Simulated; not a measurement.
# TiCdSe3 (model cell, started as cubic perovskite with Ti in the octahedra), mode at Γ of 125.8i cm⁻¹, pattern of space group no. 99: energy from the parent against largest atomic shift, fitted and tested on a withheld row

System: TiCdSe3 (model cell, started as cubic perovskite with Ti in the octahedra), mode at Γ of 125.8i cm⁻¹, pattern of space group no. 99, 1 Cd, 1 Ti and 3 Se in the cell. Cell as run: a = 4.977, b = 4.977, c = 4.977 Å, angles 90.0, 90.0, 90.0°, 5 atoms. From the study “What TiCdSe3 (model cell, started as cubic perovskite with Ti in the octahedra) distorts into”.

Method: DFT PBE, scalar-relativistic, plane waves, PAW. Settings shared by all rows: cutoff 420 eV, Methfessel-Paxton occupations, smearing width 0.2 eV. Each path keeps the symmetry of its pattern, so a lower phase may lie along a pattern not tried. The starting cell was built on a prototype and not taken from a measurement, so the phase need not exist.

The table, with one value held back:

| largest atomic shift (Å) | energy from the parent (meV/atom) |
| --- | --- |
| 0 | 0.00 |
| 0.04 | -0.71 |
| 0.08 | -2.55 |
| 0.14 | -5.69 |
| 0.22 | -7.75 |
| 0.32 | ? |
| 0.45 | 70.86 |

Fit the rows given and predict the energy from the parent at largest atomic shift = 0.32 Å.

**Law.** Measured from the parent, where it is zero, the energy is expanded in even powers of the amplitude, as for a mode whose two signs are alike. In symbols, E = c2 u² + c4 u⁴ + c6 u⁶, with energy from the parent in meV/atom.

**Fit.** Least squares on 5 rows gives c2 = -397.464, c4 = 5295.57 and c6 = -7924.71.

| largest atomic shift (Å) | computed | fit | computed − fit |
| --- | --- | --- | --- |
| 0.04 | -0.71 | -0.622 | -0.088 |
| 0.08 | -2.55 | -2.329 | -0.221 |
| 0.14 | -5.69 | -5.816 | 0.126 |
| 0.22 | -7.75 | -7.731 | -0.019 |
| 0.45 | 70.86 | 70.860 | 0.000 |

The quadratic term is negative, so the parent is unstable along this mode; the fit's minimum lies at u = 0.203 Å, 7.94 meV/atom down.

**Prediction.** At largest atomic shift = 0.32 Å the law predicts 6.319 meV/atom. The computed value is 3.14 meV/atom, 3.179 below the prediction. The row lies between fitted rows, so this is an interpolation. The miss is 26 times the rms residual of the fit, 0.121.

So the prediction fails: the law follows the fitted rows but not this one.

Measured cost of this study's runs, whether or not they are used above (PBE, TiCdSe3, 5 atoms, cutoff 420 eV), all on 8 threads of Arm Neoverse V2, shared host:

| run | k-mesh | q-mesh | runs | wall time |
| --- | --- | --- | --- | --- |
| SCF | 4×4×4 | – | 1 | 1.2 s |
| cell relaxation | 8×8×8 | – | 2 | 4.9 to 7.2 s each |
| DFPT phonons | 8×8×8 | – | 1 | 45 s |
| DFPT phonons | 8×8×8 | 2×2×2 | 1 | 3.5 min |
| SCF | 8×8×8 | – | 7 | 1.5 to 4.7 s each |

[Hosts, paths, dates, database ids (printed as entryN), source tags and the programs' standing remarks are cut or masked in the printed files.]
